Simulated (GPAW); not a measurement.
Entries from a set of simulations; values are calculated unless marked as measured.

**Settings that the conductance of a Cu chain with one bond drawn out by 0.6 Å needs**

The cell holds 10 atoms: 10 Cu. Cell: a = 9.000 Å, b = 9.000 Å, c = 23.600 Å, α = 90.0°, β = 90.0°, γ = 90.0°. Regions: left lead, 5 atoms (5 Cu); right lead, 5 atoms (5 Cu). Vacuum lies along a and b. The structure is stacked along c, and the current runs across the ab planes.

* method: GPAW LCAO, PAW setups; Landauer transmission from Green's functions with principal layers (ASE), zero bias (and 1 further level or step)
* program: GPAW 26.7.0
* settings of one run: DZP basis, PBE, grid spacing 0.2 Å, smearing width 0.1 eV, energies (-3, 3, 0.075) eV, broadening 0.0001 eV, 1×1×3 SCF mesh, 16 k-points along the leads, period 6.9 Å, temperature 500 K, bias (0.1, 0.2, 0.5, 1, 1.5, 2) V, stretch 0.6 Å
* cost: 16 runs, 8.8 min in all on 1 thread of Arm Neoverse V2, shared host (the runs of this entry)
* notes: The geometry was built from estimated bond lengths and not relaxed, so the numbers describe this model structure. The currents use the zero-bias T(E) throughout, which holds only while the bias is small against the distance to the nearest feature. Within about eight thermal energies of the Fermi level ln T(E) bends sharply from one computed energy to the next, or the lead’s channel count changes, so the thermal averages, above all the thermopower, rest on an interpolation that may be rough.
* conductance at the base settings: 0.984 G₀
* range over the lead periods between scatterer and principal layer (0 to 6): 0.959 to 0.984 G₀
* range over the smearing (0.01 to 0.4 eV): 0.928 to 1.64 G₀
* range over the energy step (0.0125 to 0.2 eV): 0.962 to 1.05 G₀
* range over the periods in a principal layer (2 to 4): 0.984 to 0.993 G₀

At the base settings the conductance, averaged at 500 K, is 0.984 G₀. In the lead periods between scatterer and principal layer, no value tried moves the conductance by 3 %.

[Hosts, paths, dates, database ids (printed as entryN), source tags and the programs' standing remarks are cut or masked in the printed files.]
